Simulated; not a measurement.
## Relaxing random alloy of the zinc-blende GaP-InP line, x = 0.5 (64 atoms)

Wanted: the relaxed structure of random alloy of the zinc-blende GaP-InP line, x = 0.5 (64 atoms) and its electronic structure.

Program: an electronic-structure code. Level of theory: Kohn-Sham DFT, PBE, PAW (set soft_2), plane waves. Results are calculated unless marked as measured.

## Step 1: Starting point

The cell holds 64 atoms: 16 In, 32 P and 16 Ga. Its edges and angles: a = 11.470 Å, b = 11.470 Å, c = 11.470 Å, α = 90.0°, β = 90.0°, γ = 90.0°. It derives from GaP (zinc-blende GaP-InP) and InP, repeated 2×2×2. Zinc-blende GaP-InP: 64 atoms, 16 of 32 Ga sites given to In at random, cell and internal coordinates interpolated linearly between the end members (Vegard's rule); not relaxed, displaced by a Gaussian of 0.02 Å. Lattice constants are starting values near those of PBE.

What the set-up can't give: The host structure and its lattice constant were typed by rule, without a check against the phase diagram. Only the Γ point is sampled in the main run, in a cell whose shortest periodic width is 11 Å.

## Step 2: Single point at the start

A single point comes first, to see the forces before anything moves.

Input file input.yaml:

```yaml
crystal:
  lattice:
    - [11.47, 0.0, 0.0]
    - [0.0, 11.47, 0.0]
    - [0.0, 0.0, 11.47]
  atoms:
    - { symbol: In, position: [0.00283, 0.99893, 0.99908] }
    - { symbol: P, position: [0.12313, 0.12651, 0.12099] }
    - { symbol: Ga, position: [0.00304, 0.24867, 0.25056] }
    - { symbol: P, position: [0.12457, 0.37755, 0.37141] }
    - { symbol: Ga, position: [0.24944, 0.99933, 0.25198] }
    - { symbol: P, position: [0.37308, 0.1247, 0.37347] }
    - { symbol: Ga, position: [0.25007, 0.25102, 0.99808] }
    - { symbol: P, position: [0.377, 0.37657, 0.12588] }
    - { symbol: In, position: [0.00157, 0.99881, 0.49979] }
    - { symbol: P, position: [0.12337, 0.12453, 0.62592] }
    - { symbol: Ga, position: [0.99879, 0.24931, 0.7488] }
    - { symbol: P, position: [0.12353, 0.37383, 0.87498] }
    - { symbol: Ga, position: [0.24805, 0.00041, 0.75289] }
    - { symbol: P, position: [0.37629, 0.12467, 0.87345] }
    - { symbol: Ga, position: [0.2487, 0.25295, 0.50009] }
    - { symbol: P, position: [0.37389, 0.37533, 0.62866] }
    - { symbol: Ga, position: [0.00021, 0.50108, 0.00052] }
    - { symbol: P, position: [0.12439, 0.62301, 0.12439] }
    - { symbol: Ga, position: [0.99964, 0.75102, 0.25146] }
    - { symbol: P, position: [0.12662, 0.8755, 0.37654] }
    - { symbol: In, position: [0.24868, 0.50218, 0.25089] }
    - { symbol: P, position: [0.37448, 0.62585, 0.37487] }
    - { symbol: In, position: [0.25197, 0.75265, 0.00381] }
    - { symbol: P, position: [0.37256, 0.87248, 0.12412] }
    - { symbol: Ga, position: [0.00028, 0.50153, 0.50055] }
    - { symbol: P, position: [0.12147, 0.62447, 0.62644] }
    - { symbol: In, position: [0.0004, 0.75133, 0.74961] }
    - { symbol: P, position: [0.12465, 0.87533, 0.87571] }
    - { symbol: Ga, position: [0.25035, 0.50021, 0.74883] }
    - { symbol: P, position: [0.37566, 0.62521, 0.87697] }
    - { symbol: Ga, position: [0.25209, 0.75032, 0.49935] }
    - { symbol: P, position: [0.37389, 0.87574, 0.62513] }
    - { symbol: Ga, position: [0.4994, 8.0e-05, 0.99892] }
    - { symbol: P, position: [0.62622, 0.12422, 0.12714] }
    - { symbol: In, position: [0.5007, 0.25104, 0.24809] }
    - { symbol: P, position: [0.6253, 0.37629, 0.37334] }
    - { symbol: In, position: [0.74954, 6.0e-05, 0.24761] }
    - { symbol: P, position: [0.87555, 0.12648, 0.3735] }
    - { symbol: In, position: [0.75061, 0.24771, 0.99993] }
    - { symbol: P, position: [0.87218, 0.37696, 0.12571] }
    - { symbol: Ga, position: [0.49996, 0.99865, 0.50222] }
    - { symbol: P, position: [0.62843, 0.12176, 0.62716] }
    - { symbol: In, position: [0.50284, 0.25059, 0.74791] }
    - { symbol: P, position: [0.62651, 0.37468, 0.87395] }
    - { symbol: In, position: [0.74786, 0.00096, 0.75138] }
    - { symbol: P, position: [0.87391, 0.12591, 0.873] }
    - { symbol: Ga, position: [0.7514, 0.25008, 0.49967] }
    - { symbol: P, position: [0.87482, 0.37652, 0.62631] }
    - { symbol: In, position: [0.50092, 0.50024, 0.00014] }
    - { symbol: P, position: [0.62608, 0.62541, 0.12619] }
    - { symbol: In, position: [0.49946, 0.74575, 0.25181] }
    - { symbol: P, position: [0.62881, 0.87577, 0.37483] }
    - { symbol: Ga, position: [0.74976, 0.49979, 0.25003] }
    - { symbol: P, position: [0.87304, 0.6241, 0.37326] }
    - { symbol: In, position: [0.75043, 0.74948, 0.00086] }
    - { symbol: P, position: [0.8747, 0.87672, 0.12537] }
    - { symbol: In, position: [0.50382, 0.49669, 0.49887] }
    - { symbol: P, position: [0.62657, 0.62941, 0.62457] }
    - { symbol: In, position: [0.50008, 0.74961, 0.75232] }
    - { symbol: P, position: [0.6245, 0.87619, 0.87444] }
    - { symbol: Ga, position: [0.74778, 0.50055, 0.75088] }
    - { symbol: P, position: [0.87725, 0.62481, 0.87392] }
    - { symbol: In, position: [0.75098, 0.75042, 0.50049] }
    - { symbol: P, position: [0.87487, 0.87702, 0.62564] }
kpoints:
  mp_grid: { grid: [1, 1, 1] }
hamiltonian:
  xc: pbe
scf:
  occupations: { method: fermi_dirac, width: 0.025 }
output:
  forces: true
```

Command:

```console
> dft run input.yaml --threads 4 --pin off --max-ram 8192MiB --backend cpu --events-out ev --progress --plain --runs-dir out
```

Numbers of over 12 decimals in the logs are rounded to 6 here.

Output:

```text
Engine: dft, aarch64-unknown-linux-gnu
Pseudopotentials: kind: paw
Pseudopotential: In, paw, valence charge 13, recommended cutoff 420 eV (normal), In.paw
Pseudopotential: P, paw, valence charge 5, recommended cutoff 420 eV (normal), P.paw
Pseudopotential: Ga, paw, valence charge 13, recommended cutoff 420 eV (normal), Ga.paw
Functional definition: PBE
  parameter kappa = 0.804
  parameter beta = 0.066725
  exchange = pbe_x(kappa = kappa, mu = beta*pi^2/3)
  correlation = pbe_c(beta = beta)
Crystal: 64 atoms, lattice volume = 1509.004 Å³
Basis set: ecut = 420 eV, 29423 PW (Γ), exchange–correlation on 160×160×160 points (8 copies of the dense FFT grid, shifted against one another)
Bands: 352, of which v1, the nominal top of the filled ones, is band 288 counted from 1 (287 counted from 0)
Symmetry: 1 space group operations
Space group: P1 (ITA 1), of the structure as read, at distance tolerance 1.1e-4 Å
k-points: 1
Non-local potential: In, projectors of the file, l = 0: 2, l = 1: 2, l = 2: 2, l = 3: 2
Non-local potential: P, projectors of the file, l = 0: 2, l = 1: 2, l = 2: 2
Non-local potential: Ga, projectors of the file, l = 0: 2, l = 1: 2, l = 2: 3, l = 3: 1
PAW form: soft (Blöchl's): semilocal exchange-correlation on the pseudo side does not see the compensation charge
PAW one-centre angular grid: In, 590 points (default); XC on 64 Gauss nodes
PAW one-centre angular grid: P, 110 points (default); XC on 64 Gauss nodes
PAW one-centre angular grid: Ga, 590 points (default); XC on 64 Gauss nodes
Initial density: superposition of atomic densities (neutral atoms: chi_scale 0, normalization atom), corrected by the library's trained network
Initial wavefunctions: pseudopotential atomic-orbital guess
Functional: x = pbe(κ = 0.804, μ = 0.219515), c = pbe(β = 0.066725)
SCF iter   1: F=—  HF=-174287.797087 eV  |F-HF|=—  |Δ(HF+E_count)|=         —  Δρ=1.31e-3  dr2=2.57e-2  ethr=1.77e-3  ⟨swp⟩=8.0  Hψ=1554  notcnv=0  defer=15
preconditioner: auto → Resta (q_TF=auto, 2.324 Å⁻¹)  ε∞=3.9  [insulator: Δε(μ)=0.780 eV  Ē_g=13.508 eV  σ=0.025 eV  W_gap=1.00  n_scr=304 (ndim 8)  ℏωp=22.9 eV  f_vac=0.022  D(μ)=0.00/eV (n_scr^D=0)  ε∞_Penn≈3.9]
SCF iter   2: F=—  HF=-174287.754952 eV  |F-HF|=—  |Δ(HF+E_count)|=   4.21e-2  Δρ=5.32e-4  dr2=4.87e-3  ethr=4.47e-6  ⟨swp⟩=3.0  Hψ=756  notcnv=0  defer=58
SCF iter   3: F=—  HF=-174287.755869 eV  |F-HF|=—  |Δ(HF+E_count)|=   9.16e-4  Δρ=2.96e-4  dr2=8.31e-4  ethr=8.46e-7  ⟨swp⟩=2.0  Hψ=581  notcnv=0  defer=39
automatic band count: iteration 3 solves 333 bands in place of 352: the levels show a gap, and the empty bands left out lie too high to hold charge; the band table lists the bands solved (type scf.n_extra_bands for more)
SCF iter   4: F=—  HF=-174287.755413 eV  |F-HF|=—  |Δ(HF+E_count)|=   4.56e-4  Δρ=1.05e-4  dr2=1.70e-4  ethr=1.44e-7  ⟨swp⟩=2.0  Hψ=581  notcnv=0  defer=39
SCF iter   5: F=—  HF=-174287.755520 eV  |F-HF|=—  |Δ(HF+E_count)|=   1.07e-4  Δρ=2.89e-5  dr2=1.48e-5  ethr=2.95e-8  ⟨swp⟩=2.0  Hψ=581  notcnv=0  defer=39
SCF iter   6: F=—  HF=-174287.755195 eV  |F-HF|=—  |Δ(HF+E_count)|=   3.25e-4  Δρ=1.12e-5  dr2=2.83e-6  ethr=2.57e-9  ⟨swp⟩=3.0  Hψ=582  notcnv=0  defer=39
SCF iter   7: F=—  HF=-174287.755197 eV  |F-HF|=—  |Δ(HF+E_count)|=   1.82e-6  Δρ=3.64e-6  dr2=5.67e-7  ethr=4.92e-10  ⟨swp⟩=3.0  Hψ=607  notcnv=0  defer=39
SCF iter   8: F=-174287.755197 eV  HF=-174287.755197 eV  |F-HF|=5.37e-8  |Δ(HF+E_count)|=   1.54e-7  Δρ=1.73e-6  dr2=4.94e-8  ethr=1.74e-11  ⟨swp⟩=3.0  Hψ=1296  notcnv=0
SCF 1 converged in 8 iterations: F = -174287.755197 eV  dr2 = 4.94e-8
  greatest PAW one-centre occupation: 0.995 electrons in one spin orbital (limit 2), on the Ga atom at site 14 (counted from 0), in its partial waves of l = 2
SCF converged after 8 iterations
Free energy (F): -174287.755197 eV
Harris-Foulkes:  -174287.755197 eV  (|F-HF|=5.37e-8)
Internal energy: -174287.755197 eV  (E = F + TS)
E sigma→0 (E₀):  -174287.755197 eV
Entropy (-TS):   -0.000000 eV (-0.000 meV/atom)
Fermi energy:    7.048808 eV
--- Per-component energies (eV) ---
  E_band       = -1983.675494
  E_kinetic    = 7983.905100
  E_local      = -58581.970203  (includes V_loc(G=0)·N_el)
  E_nonlocal   = 13774.698194
  E_hartree    = 25512.298882
  E_xc         = -6500.503426
  E_vxc        = -4439.547499  (∫ρ·V_xc dr)
  E_paw        = -116561.604524  (= ΣΔE_a)
  E_vpaw       = -11745.357834  (= ΣTr[D̂ρ^β])
  E_aug_tail   = -0.001359  (compensation charges beyond the density's cutoff)
  E_ewald      = -39914.577861
  E_smearing   = -0.000000  (= −TS)
  E_closure    = 0.000000  (closes the sum)
  Σ components = -174287.755197   (vs F -174287.755197, Δ=0.00e0)
--- Forces (eV/Å), atoms counted from 1 ---
  atom   1  In    -0.52968489     0.22778502    -0.11627376
  atom   2  P      1.11477059     0.73061550     1.16808646
  atom   3  Ga    -0.30934425     0.24494982    -0.14038982
  atom   4  P     -0.80594060    -0.98918032     1.23092022
  atom   5  Ga    -0.03138281     0.11508776    -0.30061915
  atom   6  P     -0.46021923    -0.55890750     0.91749949
  atom   7  Ga     0.09374283     0.00398586     0.09991392
  atom   8  P     -1.05905027    -0.68248207    -0.81461098
  atom   9  In    -0.28776383     0.28842371    -0.00918301
  atom  10  P      0.90411574     0.88651390     0.71522233
  atom  11  Ga     0.02329666     0.05215697     0.05516821
  atom  12  P      0.09367528     0.14797973    -0.06379985
  atom  13  Ga     0.05094040     0.05503350    -0.18652636
  atom  14  P     -0.72475326    -0.60772974     0.80772370
[...]
atom  63  In     0.28400106     0.13928292    -0.08246571
  atom  64  P     -0.02910471    -0.09253610     0.02936395
  max |Σ_I F_I| component: 1.48e-5 eV/Å
```

The job ended after 14 s (4 threads of Arm Neoverse V1, shared host; peak memory 1.8 GiB; 53 s of CPU time).

Reading the cycles: dr2 is the Hartree energy of the density residual (eV), the measure of convergence; HF is the Harris–Foulkes estimate of the energy, which meets the free energy F at convergence.

Numbers from this run:

- free energy: -174287.7552 eV
- free energy per atom: -2723.2462 eV/atom
- SCF cycles: 8
- r.m.s. force component: 0.6047 eV/Å
- longest force: 2.238 eV/Å
- Fermi energy: 7.049 eV

The r.m.s. force component of 0.60 eV/Å sets the starting point.

Length of the force by element:

```tsv
element	coordination	atoms	mean length of the force (eV/Å)	spread	least	most
Ga	all	16	0.218	0.0861	0.0794	0.419
In	all	16	0.441	0.246	0.185	1.04
P	all	32	1.35	0.467	0.101	2.24
```

## Step 3: Cell and atoms relaxed

The cell is relaxed with the atoms, since the starting lattice needn't suit this functional.

Changes to input.yaml since step 2:

```diff
@@ -15 +15,5 @@
   forces: true
+relax:
+  f_tol: 0.04
+  max_steps: 150
+  cell: {}
```

Output:

```text
[...]
Crystal: 64 atoms, lattice volume = 1509.004 Å³
Basis set: ecut = 420 eV, 29423 PW (Γ), exchange–correlation on 160×160×160 points (8 copies of the dense FFT grid, shifted against one another)
Bands: 352, of which v1, the nominal top of the filled ones, is band 288 counted from 1 (287 counted from 0)
Symmetry: 1 space group operations
[...]
k-points: 1
[...]
SCF iter   1: F=—  HF=-174287.797087 eV  |F-HF|=—  |Δ(HF+E_count)|=         —  Δρ=1.31e-3  dr2=2.57e-2  ethr=1.77e-3  ⟨swp⟩=8.0  Hψ=1554  notcnv=0  defer=15
[...]
SCF iter   8: F=-174287.755197 eV  HF=-174287.755197 eV  |F-HF|=4.85e-8  |Δ(HF+E_count)|=   1.44e-7  Δρ=1.69e-6  dr2=5.39e-8  ethr=1.74e-11  ⟨swp⟩=3.0  Hψ=1344  notcnv=0
SCF 1 converged in 8 iterations: F = -174287.755197 eV  dr2 = 5.39e-8
[...]
relax step   1: F+E_penalty+E_count = -174287.75519706 eV  Δ(F+E_penalty+E_count) = +0.000e0 eV  max|allowed force component| = 2.046e0 eV/Å  Δτ_max = 0.0000 Å  P = +1.211 GPa  Ω = 1509.004 Å³  (8 SCF iters, dr2 threshold 1.00e-7 eV, accepted)
[...]
relax step   2: F+E_penalty+E_count = -174291.27006609 eV  Δ(F+E_penalty+E_count) = -3.515e0 eV  max|allowed force component| = 3.132e-1 eV/Å  Δτ_max = 0.1948 Å  P = -0.798 GPa  Ω = 1530.323 Å³  energy of the carried Pulay correction = -5.090e-3 eV  (7 SCF iters, dr2 threshold 6.40e-6 eV, accepted)
[...]
relax step   3: F+E_penalty+E_count = -174291.48521951 eV  Δ(F+E_penalty+E_count) = -2.152e-1 eV  max|allowed force component| = 5.058e-2 eV/Å  Δτ_max = 0.0499 Å  P = -0.077 GPa  Ω = 1511.780 Å³  energy of the carried Pulay correction = -6.670e-4 eV  (6 SCF iters, dr2 threshold 6.13e-6 eV, accepted)
[...]
relax step   4: F+E_penalty+E_count = -174291.48883637 eV  Δ(F+E_penalty+E_count) = -3.617e-3 eV  max|allowed force component| = 1.033e-2 eV/Å  Δτ_max = 0.0080 Å  P = +0.004 GPa  Ω = 1509.909 Å³  energy of the carried Pulay correction = -2.176e-4 eV  (6 SCF iters, dr2 threshold 1.60e-7 eV, accepted)
[...]
relax step   5: F+E_penalty+E_count = -174291.48883610 eV  Δ(F+E_penalty+E_count) = +2.763e-7 eV  max|allowed force component| = 1.032e-2 eV/Å  Δτ_max = 0.0000 Å  P = +0.003 GPa  Ω = 1509.909 Å³  stress off target by 1.37e-2 GPa  SCF on the basis re-selected at this cell (its energy is not comparable with the rows above)  (6 SCF iters)
basis re-selected at this cell: Δ(F+E_penalty+E_count) = +2.763e-7 eV, ΔP = -0.001 GPa vs the last step (what re-selecting the basis moved, of the pressure what is left beyond the Pulay correction that the steps carried, after the strain that the cell walked since its last selection, [...]
SCF converged after 6 iterations
Free energy (F): -174291.488836 eV
[...]
Internal energy: -174291.488836 eV  (E = F + TS)
E sigma→0 (E₀):  -174291.488836 eV
Entropy (-TS):   -0.000000 eV (-0.000 meV/atom)
Fermi energy:    7.032207 eV
[...]
--- Forces (eV/Å), atoms counted from 1 ---
  atom   1  In     0.00433522     0.00276999     0.00298593
  atom   2  P     -0.00153433    -0.00355199     0.00031614
  atom   3  Ga     0.00485721     0.00873014     0.00422722
  atom   4  P      0.00028986     0.00209731    -0.00029556
  atom   5  Ga     0.00212195     0.00551765     0.00066213
  atom   6  P      0.00521725    -0.00289149    -0.00280090
  atom   7  Ga    -0.00165887    -0.00053727     0.00389639
  atom   8  P      0.00152432    -0.00254015    -0.00577169
  atom   9  In     0.00447420     0.01031956    -0.00087487
  atom  10  P      0.00079538    -0.00798486     0.00383382
  atom  11  Ga     0.00786378    -0.00033862    -0.00056865
  atom  12  P     -0.00120074     0.00233481     0.00045425
  atom  13  Ga    -0.00239584     0.00510080    -0.00353864
  atom  14  P      0.00216858    -0.00341414     0.00119273
[...]
atom  63  In    -0.00200331    -0.00434287    -0.00604277
  atom  64  P     -0.00152535    -0.00003257     0.00081514
  max |Σ_I F_I| component: 9.00e-7 eV/Å
--- Stress (GPa, compression-positive) ---
        0.005583       0.006627       0.006315
        0.006627       0.003937       0.001372
        0.006315       0.001372      -0.000898
  P = ⅓ Tr σ = 0.0029 GPa (0.029 kbar)
--- Relaxed structure (4 steps of the walk, 4 accepted, 1 SCFs on fresh bases) ---
  F+E_penalty+E_count = -174291.48883610 eV   max|allowed force component| = 1.032e-2 eV/Å   (the final SCF, on the basis selected at the relaxed cell)
  cell:  # Å, volume = 1509.9088 Å³
    - [11.475119, 0.00149377, -0.00109549]
    - [0.00149377, 11.476843, -0.000633326]
    - [-0.00109549, -0.000633326, 11.464921]
  atoms:
    - { symbol: In, position: [0.00656189, 1.004594, 1.002550] }
    - { symbol: P, position: [0.130827, 0.134359, 0.135825] }
    - { symbol: Ga, position: [0.00296158, 0.254448, 0.253837] }
    - { symbol: P, position: [0.119353, 0.366683, 0.384577] }
[...]
- { symbol: P, position: [0.877228, 0.875448, 0.624696] }
```

Run time: 65 s. Hardware: 4 threads; peak memory 1.8 GiB; 4.2 min of CPU time.

The steps of the relaxation:

```tsv
step	energy less that of the first step (eV)	largest force component (eV/Å)	pressure (GPa)	volume (Å³)
1	0.0000	2.0457	1.21	1509.00
2	-3.5149	0.3132	-0.80	1530.32
3	-3.7300	0.0506	-0.08	1511.78
4	-3.7336	0.0103	0.00	1509.91
5*	-3.7336	0.0103	0.00	1509.91
```

Relaxation steps marked * repeat the geometry before them on a plane-wave basis chosen anew for their cell, so energy and pressure can jump there.

```tsv
cell as run	before	after	change
a (Å)	11.470	11.475	+0.0 %
b (Å)	11.470	11.477	+0.1 %
c (Å)	11.470	11.465	-0.0 %
β (°)	90.00	90.01	+0.0 %
γ (°)	90.00	89.99	-0.0 %
volume (Å³/atom)	23.58	23.59	+0.1 %
```

The atoms that moved most (Å, as changes of fractional coordinates times the final cell):

```tsv
atom	dx	dy	dz	length
P42	-0.062	0.080	-0.222	0.244
P2	0.088	0.090	0.170	0.212
P4	-0.060	-0.125	0.151	0.205
P30	-0.123	-0.095	-0.120	0.196
P52	-0.126	0.086	0.122	0.196
P26	0.111	-0.087	-0.130	0.192
P24	0.000	0.190	0.023	0.191
P58	0.083	-0.130	0.111	0.190
```

The relaxation changed the energy by -58.3 meV/atom, and atoms moved by 0.13 Å r.m.s., 0.24 Å at most.

## Step 4: Distances and neighbours after relaxation

Bonds before and after, by the cutoffs listed below:

```tsv
pair	bonds before	bonds after	mean before (Å)	mean after (Å)	spread before (Å)	spread after (Å)
P-Ga	64	64	2.486	2.413	0.024	0.021
P-In	64	64	2.481	2.560	0.028	0.015
```

Density 4.34 g/cm³, 23.59 Å³ an atom.

Pair distribution functions g(r), in bins of 0.2 Å:

```tsv
r (Å)	total	P-P	P-Ga	P-In	Ga-Ga	Ga-In	In-In
2.30	0.99	0.00	3.95	0.00	0.00	0.00	0.00
2.50	5.11	0.00	8.95	11.45	0.00	0.00	0.00
2.70	0.00	0.00	0.00	0.00	0.00	0.00	0.00
2.90	0.00	0.00	0.00	0.00	0.00	0.00	0.00
3.10	0.00	0.00	0.00	0.00	0.00	0.00	0.00
3.30	0.00	0.00	0.00	0.00	0.00	0.00	0.00
3.50	0.00	0.00	0.00	0.00	0.00	0.00	0.00
3.70	0.02	0.08	0.00	0.00	0.00	0.00	0.00
3.90	2.27	6.04	0.00	0.00	8.06	2.10	0.00
4.10	3.96	5.47	0.00	0.00	6.32	10.89	13.40
4.30	0.60	2.13	0.00	0.00	0.00	0.39	0.26
4.50	0.40	0.00	0.73	0.84	0.00	0.00	0.00
4.70	2.75	0.00	5.91	5.10	0.00	0.00	0.00
4.90	1.83	0.00	3.35	4.00	0.00	0.00	0.00
5.10	0.00	0.00	0.00	0.00	0.00	0.00	0.00
5.30	0.00	0.00	0.00	0.00	0.00	0.00	0.00
5.50	0.19	0.57	0.00	0.00	0.15	0.30	0.00
5.70	1.08	1.67	0.00	0.00	2.45	2.67	2.74
5.90	0.44	1.16	0.00	0.00	0.54	0.75	0.41
6.10	1.08	0.03	2.57	1.72	0.00	0.00	0.00
6.30	1.48	0.00	2.75	3.17	0.00	0.00	0.00
6.50	0.33	0.00	0.48	0.85	0.00	0.00	0.00
6.70	0.10	0.41	0.00	0.00	0.00	0.00	0.00
6.90	1.85	3.80	0.00	0.00	4.18	3.68	2.93
7.10	2.37	3.94	0.02	0.00	4.58	5.81	5.83
7.30	1.20	0.98	1.85	1.97	0.00	0.00	0.00
7.50	1.52	0.00	2.91	3.16	0.00	0.00	0.00
7.70	0.24	0.02	0.62	0.30	0.00	0.00	0.00
```

Bonds by pair of elements; cutoffs follow the first minimum of g(r), held within bounds set by covalent radii, and pairs that aren't listed don't count as bonded:

```tsv
pair A-B	cutoff (Å)	bonds	mean length (Å)	spread (Å)	shortest (Å)	B about A	A about B
P-Ga	2.83	64	2.41	0.021	2.37	2	4
P-In	2.98	64	2.56	0.015	2.52	2	4
```

How many atoms have how many bonded neighbours:

```tsv
element	mean	4
Ga	4	16
In	4	16
P	4	32
```

Bond angles, per cent of each kind in bins of 5°:

```tsv
angle (°)	P-In-P	P-Ga-P	Ga-P-In	In-P-In	Ga-P-Ga
100–105	3.1	2.1	7.4	18.4	0.0
105–110	57.3	56.2	46.8	75.5	24.5
110–115	37.5	40.6	41.5	6.1	71.4
115–120	2.1	1.0	4.3	0.0	4.1
```

Bond angles (no mean is given where the spread exceeds 20°):

```tsv
angle	count	mean (°)	spread (°)
P-In-P	96	110	2.6
P-Ga-P	96	110	2.2
Ga-P-In	94	110	2.9
In-P-In	49	107	2
Ga-P-Ga	49	112	2.1
```

Rings of the network by King's shortest-path rule, up to 12 atoms, one path for each pair of neighbours; H, halogens, alkali and alkaline-earth atoms are left out, and the last column divides by all other atoms, bonded or not:

```tsv
ring size (atoms)	rings	per network atom
6	124	1.94
```

First main peaks of g(r), for some of the pairs, lie near 3.95 Å (P-P), 2.41 Å (P-Ga), 2.56 Å (P-In), 4.00 Å (Ga-Ga), 4.06 Å (Ga-In) and 4.10 Å (In-In). By these cutoffs all Ga atoms have 4, all In atoms have 4 and all P atoms have 4 bonded neighbours. The P-In-P angle averages 110° with a spread of 3°. All rings counted have 6 atoms.

(Part 1 of 3 ends here.)

[Logs are printed without paths, hosts, clocks, repeated set-up lines and the standing remarks that a program may print on its own settings, such as how far it seeks lower states.]

[Hosts, paths, dates, database ids (printed as entryN), source tags and the programs' standing remarks are cut or masked in the printed files.]
